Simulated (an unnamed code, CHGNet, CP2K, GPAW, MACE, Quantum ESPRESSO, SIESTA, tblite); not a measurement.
## SIESTA on random packing of Na45P55 (at. %) (65 atoms): settings against a plane-wave reference

Aim: run random packing of Na45P55 (at. %) (65 atoms) in SIESTA and see how near its forces come to a plane-wave reference.

Method: the method is named at each step, in SIESTA 5.4.2.

## Step 1: Set-up

The cell holds 65 atoms: 29 Na and 36 P. Cell: a = 11.120 Å, b = 11.120 Å, c = 11.120 Å, α = 90.0°, β = 90.0°, γ = 90.0°. 65 atoms (29 Na, 36 P) packed at random in a cube at 2.15 g/cm³ and pushed apart as soft spheres; a start for melting by ab initio MD, not an equilibrated structure. Then every atom was moved at random, 0.05 Å r.m.s. a Cartesian component.

The yardstick, on the same geometry:

```
method                 : Kohn-Sham DFT, PBE, PAW, plane waves (unnamed code); cutoff 420 eV, Γ point, fermi-dirac smearing of 0.05 eV; PAW set soft_2
r.m.s. force component : 0.7795 eV/Å
longest force          : 2.919 eV/Å
pressure               : 3.044 GPa
SCF cycles             : 11
time                   : 18 s on 4 threads of Arm Neoverse V1, shared host
CPU time               : 66 s
```

## Step 2: PBE, DZP, shift 0.01 Ry, mesh 500 Ry

Method: Kohn-Sham DFT, PBE, PseudoDojo 0.4.1 norm-conserving pseudopotentials (converted to PSML), numerical atomic orbitals (DZP), diagonalisation.

The .psml files are PseudoDojo norm-conserving potentials that we converted to this format, checked against plane waves on the same files for H, C, O, Si, Ge and Ca alone.

File input.fdf:

```
SystemLabel cell
NumberOfAtoms 65
NumberOfSpecies 2
%block ChemicalSpeciesLabel
  1 11 Na
  2 15 P
%endblock ChemicalSpeciesLabel
LatticeConstant 1.0 Ang
%block LatticeVectors
  11.11950 0.00000 0.00000
  0.00000 11.11950 0.00000
  0.00000 0.00000 11.11950
%endblock LatticeVectors
PAO.BasisSize DZP
PAO.EnergyShift 0.01 Ry
XC.Functional GGA
XC.Authors PBE
MeshCutoff 500 Ry
%block kgrid_Monkhorst_Pack
  1 0 0 0.0
  0 1 0 0.0
  0 0 1 0.0
%endblock kgrid_Monkhorst_Pack
SolutionMethod diagon
OccupationFunction FD
ElectronicTemperature 580 K
SCF.Mixer.Method Pulay
SCF.Mixer.Weight 0.05
SCF.Mixer.History 8
SCF.Mix Hamiltonian
MaxSCFIterations 300
SCF.DM.Tolerance 1e-04
SCF.H.Tolerance 1.0e-3 eV
WriteForces T
Write.HirshfeldPop T
Write.VoronoiPop T
Write.DM F
Write.H F
XML.Write F
AtomicCoordinatesFormat Fractional
%block AtomicCoordinatesAndAtomicSpecies
  0.96906 0.77913 0.04266 1
  0.43205 0.02577 0.61207 1
  0.94372 0.06404 0.03190 1
  0.21000 0.99836 0.19498 1
  0.55331 0.74467 0.19161 1
  0.72098 0.30797 0.97953 1
  0.88706 0.31675 0.76432 1
  0.41064 0.31145 0.18423 1
  0.10424 0.81824 0.38423 1
  0.12942 0.12751 0.74139 1
  0.19847 0.06438 0.45646 1
  0.81160 0.17016 0.22307 1
  0.36733 0.89733 0.37189 1
  0.47864 0.34497 0.94716 1
  0.72024 0.02050 0.49861 1
  0.03969 0.18165 0.31123 1
  0.96241 0.00999 0.46180 1
  0.32168 0.96007 0.96869 1
  0.36469 0.67531 0.46691 1
  0.59276 0.80266 0.48413 1
  0.02725 0.58369 0.33366 1
  0.52565 0.50157 0.52012 1
  0.13162 0.89288 0.62761 1
  0.30817 0.77484 0.14613 1
  0.90357 0.93248 0.23611 1
  0.84641 0.68478 0.84761 1
  0.13082 0.84981 0.87191 1
  0.70230 0.01762 0.04071 1
  0.64071 0.35623 0.27545 1
  0.49710 0.81905 0.89907 2
  0.21104 0.24158 0.93765 2
  0.46091 0.07671 0.22810 2
  0.49484 0.70516 0.66194 2
  0.69809 0.29491 0.50096 2
  0.66373 0.54327 0.80537 2
  0.90516 0.90970 0.85656 2
  0.75495 0.11255 0.78570 2
  0.70632 0.78551 0.01155 2
  0.96774 0.32444 0.52666 2
  0.43258 0.10699 0.83941 2
  0.30555 0.22107 0.61219 2
  0.77029 0.71342 0.34410 2
  0.26781 0.40511 0.86169 2
  0.17931 0.21896 0.12940 2
  0.74419 0.51309 0.59038 2
  0.91819 0.38081 0.27642 2
  0.44397 0.45939 0.74962 2
  0.33310 0.85436 0.75838 2
  0.46251 0.18653 0.45015 2
  0.26210 0.41676 0.58566 2
  0.74019 0.56272 0.22225 2
  0.67134 0.92521 0.29838 2
  0.36656 0.48821 0.33972 2
  0.12232 0.50045 0.05756 2
  0.93160 0.01226 0.70023 2
  0.59414 0.18410 0.62840 2
[... 5 atom lines left out ...]
  0.89963 0.56093 0.07844 2
  0.48798 0.51561 0.13212 2
  0.15473 0.57954 0.54617 2
  0.20507 0.40721 0.23649 2
%endblock AtomicCoordinatesAndAtomicSpecies
```

Run with:

```sh
$ OMP_NUM_THREADS=1 mpirun -np 2 siesta < input.fdf > output.txt
```

Output:

```text
Version         : 5.4.2
reinit: System Name:
reinit: System Label: cell
initatom: Reading input for the pseudopotentials and atomic orbitals ----------
Species number:   1 Atomic number:   11 Label: Na
Species number:   2 Atomic number:   15 Label: P
Ground state valence configuration (from tables):   3s01  3p00  3d00  4f00
Ground state valence configuration (from tables):   3s02  3p03  3d00  4f00
---- Processing specs for species: Na
GGA--PBE XC_GGA_X_PBE--XC_GGA_C_PBE pb
Semicore shell(s) with  8 electrons included in the valence for Na
---- Processing specs for species: P
GGA--PBE XC_GGA_X_PBE--XC_GGA_C_PBE pb
Semicore shell(s): 2s 2p
Fallback to non-perturbative polarization scheme for Na
Please see the manual if this is not desired in principle
Na pseudopotential only contains V_ls up to l=1 -- lmxkb reset.
P pseudopotential only contains V_ls up to l=2 -- lmxkb reset.
Using PAO.SplitTailNorm
%block ChemicalSpeciesLabel
    1   11 Na                      # Species index, atomic number, species label
    2   15 P                       # Species index, atomic number, species label
%endblock ChemicalSpeciesLabel
%block PAO.Basis                 # Define Basis set
Na                    4                    # Species label, number of l-shells
 n=2   0   1                         # n, l, Nzeta
   2.609
   1.000
 n=3   0   2                         # n, l, Nzeta
   8.808      6.635
   1.000      1.000
 n=2   1   1                         # n, l, Nzeta
   3.003
   1.000
 n=3   1   1                         # n, l, Nzeta
   8.808
   1.000
P                     2                    # Species label, number of l-shells
 n=3   0   2                         # n, l, Nzeta
   4.859      3.414
   1.000      1.000
 n=3   1   2 P   1                   # n, l, Nzeta, Polarization, NzetaPol
   6.081      4.321
   1.000      1.000
%endblock PAO.Basis
coor:   Atomic-coordinates input format  =     Fractional
siesta: System type = bulk
initatomlists: Number of atoms, orbitals, and projectors:     65   729   880
siesta: ******************** Simulation parameters ****************************
Total number of electrons:   441.000000
Total ionic charge:   441.000000
 Kpoints in:            1 . Kpoints trimmed:            1
siesta: k-grid: Number of k-points = 1
siesta: k-points from Monkhorst-Pack grid
siesta: k-cutoff (effective) =     5.560 Ang
siesta: k-point supercell and displacements
siesta: k-grid:     1     0     0      0.000
siesta: k-grid:     0     1     0      0.000
siesta: k-grid:     0     0     1      0.000
                     ====================================
                        Single-point calculation
                     ====================================
outcell: Unit cell vectors (Ang):
       11.119500    0.000000    0.000000
        0.000000   11.119500    0.000000
        0.000000    0.000000   11.119500
outcell: Cell vector modules (Ang)   :   11.119500   11.119500   11.119500
outcell: Cell angles (23,13,12) (deg):     90.0000     90.0000     90.0000
outcell: Cell volume (Ang**3)        :   1374.8515
Gamma-point calculation with multiply-connected orbital pairs
Gamma-point calculation with multiply-connected orbital pairs
Folding of H and S implicitly performed
Folding of H and S implicitly performed
new_DM -- step:     1
Initializing Density Matrix...
Attempting to read DM from file... Failed...
DM filled with atomic data:
InitMesh: MESH = 150 x 150 x 150 = 3375000
InitMesh: Mesh cutoff (required, used) =   500.000   502.937 Ry
stepf: Fermi-Dirac step function
        iscf     Eharris(eV)        E_KS(eV)     FreeEng(eV)     dDmax    Ef(eV) dHmax(eV)
   scf:    1   -42696.663485   -42783.654736   -42783.960567  0.857440 -4.280578  9.760186
   scf:    2   -42801.029353   -42793.963125   -42794.293196  0.154501 -4.241947  7.024761
   scf:    3   -42802.724690   -42799.700222   -42800.076794  0.190785 -4.197444  4.213784
   scf:    4   -42802.390923   -42801.306295   -42801.698416  0.055744 -4.178841  3.262634
   scf:    5   -42802.441462   -42801.969317   -42802.369190  0.046592 -4.168844  2.551139
   scf:    6   -42802.629948   -42802.375659   -42802.777562  0.037892 -4.167175  1.653038
[...]
scf:   20   -42802.774509   -42802.774502   -42803.183529  0.000063 -4.204385  0.001695
   scf:   21   -42802.774517   -42802.774509   -42803.183530  0.000059 -4.204432  0.001201
   scf:   22   -42802.774522   -42802.774516   -42803.183531  0.000060 -4.204457  0.000931
SCF Convergence by DM+H criterion
max |DM_out - DM_in|         :     0.0000600973
max |H_out - H_in|      (eV) :     0.0009311074
SCF cycle converged after 22 iterations
Using DM_out to compute the final energy and forces
siesta: E_KS(eV) =           -42802.7745
siesta: E_KS - E_eggbox =    -42802.7745
siesta: Atomic forces (eV/Ang):
     1    0.560973   -0.210044    0.784408
     2    0.032927   -1.792178    0.581296
     3    1.150241    0.667813   -0.722271
     4   -0.233276   -0.000615   -0.187226
     5    0.026853   -0.168769   -0.218571
     6   -0.298633    0.516811   -0.388501
[...]
63    0.120777    1.176923    0.995700
    64   -0.565561   -0.054554    1.015222
    65   -1.153030    0.355994   -0.191462
----------------------------------------
   Tot    0.029786    0.034596    0.036207
----------------------------------------
   Max    2.767116
   Res    0.793440    sqrt( Sum f_i^2 / 3N )
----------------------------------------
   Max    2.767116    constrained
Stress tensor Voigt[x,y,z,yz,xz,xy] (kbar):      -29.81      -41.02      -30.33        5.88        3.75       -6.19
(Free)E + p*V (eV/cell)   -42774.2485
Target enthalpy (eV/cell)   -42803.1835
siesta: Program's energy decomposition (eV):
siesta: Ebs     =    -10296.482089
siesta: Eions   =     56199.173504
siesta: Ena     =      6796.175614
siesta: Ekin    =     24370.363100
siesta: Enl     =    -10644.924135
siesta: DEna    =       277.119201
siesta: DUscf   =         8.937738
siesta: Ex      =     -6903.890130
siesta: Ec      =      -507.382401
siesta: Exc     =     -7411.272530
siesta: Eharris =    -42802.774522
siesta: Etot    =    -42802.774516
siesta: FreeEng =    -42803.183531
siesta: Final energy (eV):
siesta:  Band Struct. =  -10296.482089
siesta:       Kinetic =   24370.363100
siesta:       Hartree =   17085.507608
siesta:         Exch. =   -6903.890130
siesta:         Corr. =    -507.382401
siesta:   Exch.-corr. =   -7411.272530
siesta:  Ion-electron =  -59645.222876
siesta:       Ion-ion =  -17202.149817
siesta:         Total =  -42802.774516
siesta:         Fermi =      -4.204457
siesta: Stress tensor (static) (eV/Ang**3):
siesta:    -0.018606   -0.003864    0.002343
siesta:    -0.003864   -0.025600    0.003673
siesta:     0.002343    0.003673   -0.018932
siesta: Cell volume =       1374.851455 Ang**3
siesta: Pressure (static):
siesta:                Solid            Molecule  Units
siesta:           0.00022922          0.00040860  Ry/Bohr**3
siesta:           0.02104594          0.03751568  eV/Ang**3
siesta:          33.71931317         60.10675261  kBar
    Orbital volume contribution        =          57.388565 eV
    (Free)E + p_basis*V_orbitals       =      -42745.794967 eV
    (Free)Eharris+ p_basis*V_orbitals  =      -42745.794973 eV
Hirshfeld Atomic Populations:
Atom #   charge [q] valence [e]  Species
     1     0.086190    8.913810  Na
     2     0.099763    8.900237  Na
     3     0.073724    8.926276  Na
     4     0.053330    8.946670  Na
     5     0.090737    8.909263  Na
     6     0.122658    8.877342  Na
[...]
30     0.000899    4.999101  P
    31    -0.031964    5.031964  P
    32    -0.172731    5.172731  P
    33    -0.117751    5.117751  P
    34    -0.043647    5.043647  P
    35    -0.053550    5.053550  P
[...]
--------------------
 Total     0.000008
Voronoi Atomic Populations:
Atom #   charge [q] valence [e]  Species
[...]
27     0.082675    8.917325  Na
    28     0.118711    8.881289  Na
    29     0.123541    8.876459  Na
[...]
63    -0.191730    5.191730  P
    64    -0.063772    5.063772  P
    65    -0.019919    5.019919  P
--------------------
 Total     0.000008
```

Banners, paths, timers and routine set-up lines are dropped from the logs unmarked, and long logs keep their key lines alone; longer cuts are marked.

Numbers from this run, and their distance from the reference:

| Item | Value |
| --- | --- |
| r.m.s. force component | 0.7934 eV/Å |
| r.m.s. difference of force components | 92.19 meV/Å |
| longest difference of force vectors | 413.7 meV/Å |
| force difference over r.m.s. force | 11.83 % |
| slope of forces against the reference's | 1.011 |
| correlation of force components | 0.9933 |
| pressure | 3.372 GPa |
| pressure difference | 0.3275 GPa |

Length of the force difference by element (eV/Å):

| element | atoms | mean | most |
| --- | --- | --- | --- |
| Na | 29 | 0.087 | 0.19 |
| P | 36 | 0.17 | 0.41 |

Local excerpt of 10 atoms (numbers count through the whole input) about P33, which bears the longest force; x, y, z are measured from there.

```csv
atom,x,y,z,distance (Å),Hirshfeld charge (e),Fx,Fy,Fz (eV/Å)
P33,0.00,0.00,0.00,0.00,-0.12,-0.84,0.13,2.77
Na20,1.09,1.08,-1.98,2.50,0.11,1.00,-0.14,0.19
Na19,-1.45,-0.33,-2.17,2.63,0.08,-0.90,0.28,0.39
P48,-1.80,1.66,1.07,2.67,-0.12,1.92,-1.23,-0.88
Na22,0.34,-2.26,-1.58,2.78,0.10,-0.11,-0.94,-0.20
P30,0.03,1.27,2.64,2.93,0.00,0.87,-0.06,0.12
P47,-0.57,-2.73,0.97,2.96,0.00,-0.20,0.74,-1.00
P35,1.88,-1.80,1.59,3.05,-0.05,-0.86,-1.22,-2.12
P45,2.77,-2.14,-0.80,3.59,0.00,0.86,-0.54,2.00
Na2,-0.70,3.57,-0.55,3.67,0.10,0.03,-1.79,0.58
```

Forces lie 12 % from the reference's.

## Step 3: revPBE, PBE potentials, DZP, shift 0.01 Ry, mesh 500 Ry

Method: Kohn-Sham DFT, revPBE, PseudoDojo 0.4.1 norm-conserving pseudopotentials (converted to PSML), numerical atomic orbitals (DZP), diagonalisation.

Edit input.fdf of step 2 so:

```diff
@@ -16,3 +16,3 @@
 XC.Functional GGA
-XC.Authors PBE
+XC.Authors revPBE
 MeshCutoff 500 Ry
```

Output:

```text
Version         : 5.4.2
reinit: System Name:
reinit: System Label: cell
initatom: Reading input for the pseudopotentials and atomic orbitals ----------
Species number:   1 Atomic number:   11 Label: Na
Species number:   2 Atomic number:   15 Label: P
Ground state valence configuration (from tables):   3s01  3p00  3d00  4f00
Ground state valence configuration (from tables):   3s02  3p03  3d00  4f00
---- Processing specs for species: Na
GGA--PBE XC_GGA_X_PBE--XC_GGA_C_PBE pb
Semicore shell(s) with  8 electrons included in the valence for Na
---- Processing specs for species: P
GGA--PBE XC_GGA_X_PBE--XC_GGA_C_PBE pb
Semicore shell(s): 2s 2p
Fallback to non-perturbative polarization scheme for Na
Please see the manual if this is not desired in principle
[... lines left out ...]
Total number of electrons:   441.000000
[... lines left out ...]
stepf: Fermi-Dirac step function
        iscf     Eharris(eV)        E_KS(eV)     FreeEng(eV)     dDmax    Ef(eV) dHmax(eV)
[... lines left out ...]
SCF Convergence by DM+H criterion
[... lines left out ...]
SCF cycle converged after 24 iterations
[... lines left out ...]
   Max    2.848982
[... lines left out ...]
   Max    2.848982    constrained
Stress tensor Voigt[x,y,z,yz,xz,xy] (kbar):      -40.34      -51.90      -40.98        5.97        3.69       -6.25
[... lines left out ...]
siesta: DEna    =       275.850333
siesta: DUscf   =         9.063005
siesta: Ex      =     -6946.309276
siesta: Ec      =      -507.489900
siesta: Exc     =     -7453.799176
siesta: Eharris =    -42832.466695
siesta: Etot    =    -42832.466693
siesta: FreeEng =    -42832.876058
siesta: Final energy (eV):
siesta:  Band Struct. =  -10275.490139
siesta:       Kinetic =   24441.655781
siesta:       Hartree =   17126.742544
siesta:         Exch. =   -6946.309276
siesta:         Corr. =    -507.489900
siesta:   Exch.-corr. =   -7453.799176
siesta:  Ion-electron =  -59753.162020
siesta:       Ion-ion =  -17193.903821
siesta:         Total =  -42832.466693
siesta:         Fermi =      -4.142508
siesta: Stress tensor (static) (eV/Ang**3):
siesta:    -0.025180   -0.003904    0.002300
siesta:    -0.003904   -0.032393    0.003727
siesta:     0.002300    0.003727   -0.025577
siesta: Cell volume =       1374.851455 Ang**3
siesta: Pressure (static):
siesta:                Solid            Molecule  Units
siesta:           0.00030187          0.00048499  Ry/Bohr**3
siesta:           0.02771687          0.04452965  eV/Ang**3
siesta:          44.40731844         71.34435940  kBar
    Orbital volume contribution        =          58.303771 eV
    (Free)E + p_basis*V_orbitals       =      -42774.572288 eV
    (Free)Eharris+ p_basis*V_orbitals  =      -42774.572289 eV
Hirshfeld Atomic Populations:
Atom #   charge [q] valence [e]  Species
     1     0.086638    8.913362  Na
     2     0.099333    8.900667  Na
     3     0.074592    8.925408  Na
[...]
30     0.002648    4.997352  P
    31    -0.031481    5.031481  P
    32    -0.176380    5.176380  P
[...]
--------------------
 Total     0.000004
Voronoi Atomic Populations:
Atom #   charge [q] valence [e]  Species
[...]
28     0.121513    8.878487  Na
    29     0.126390    8.873610  Na
[...]
64    -0.065007    5.065007  P
    65    -0.018003    5.018003  P
--------------------
 Total     0.000004
```

Compared with the plane-wave run:

- r.m.s. force component: 0.8152 eV/Å
- r.m.s. difference of force components: 89.63 meV/Å
- longest difference of force vectors: 357.9 meV/Å
- force difference over r.m.s. force: 11.5 %
- slope of forces against the reference's: 1.04
- correlation of force components: 0.9947
- pressure: 4.441 GPa
- pressure difference: 1.396 GPa

Against the first run (12 %), the force difference from the reference is 11 %; the model has changed, so this is no error of the program alone.

[end of part 1 of 2]

[Also dropped from logs without a mark: logging warnings of Python, and SIESTA's first energy breakdown and zero terms.]

[Logs are printed without paths, hosts, clocks, repeated set-up lines and the standing remarks that a program may print on its own settings, such as how far it seeks lower states.]

[Hosts, paths, dates, database ids (printed as entryN), source tags and the programs' standing remarks are cut or masked in the printed files.]

[In the cut log the line «Semicore shell(s)» belongs to another species than the heading above it.]

[This study's Quantum ESPRESSO runs used version 7.5.]
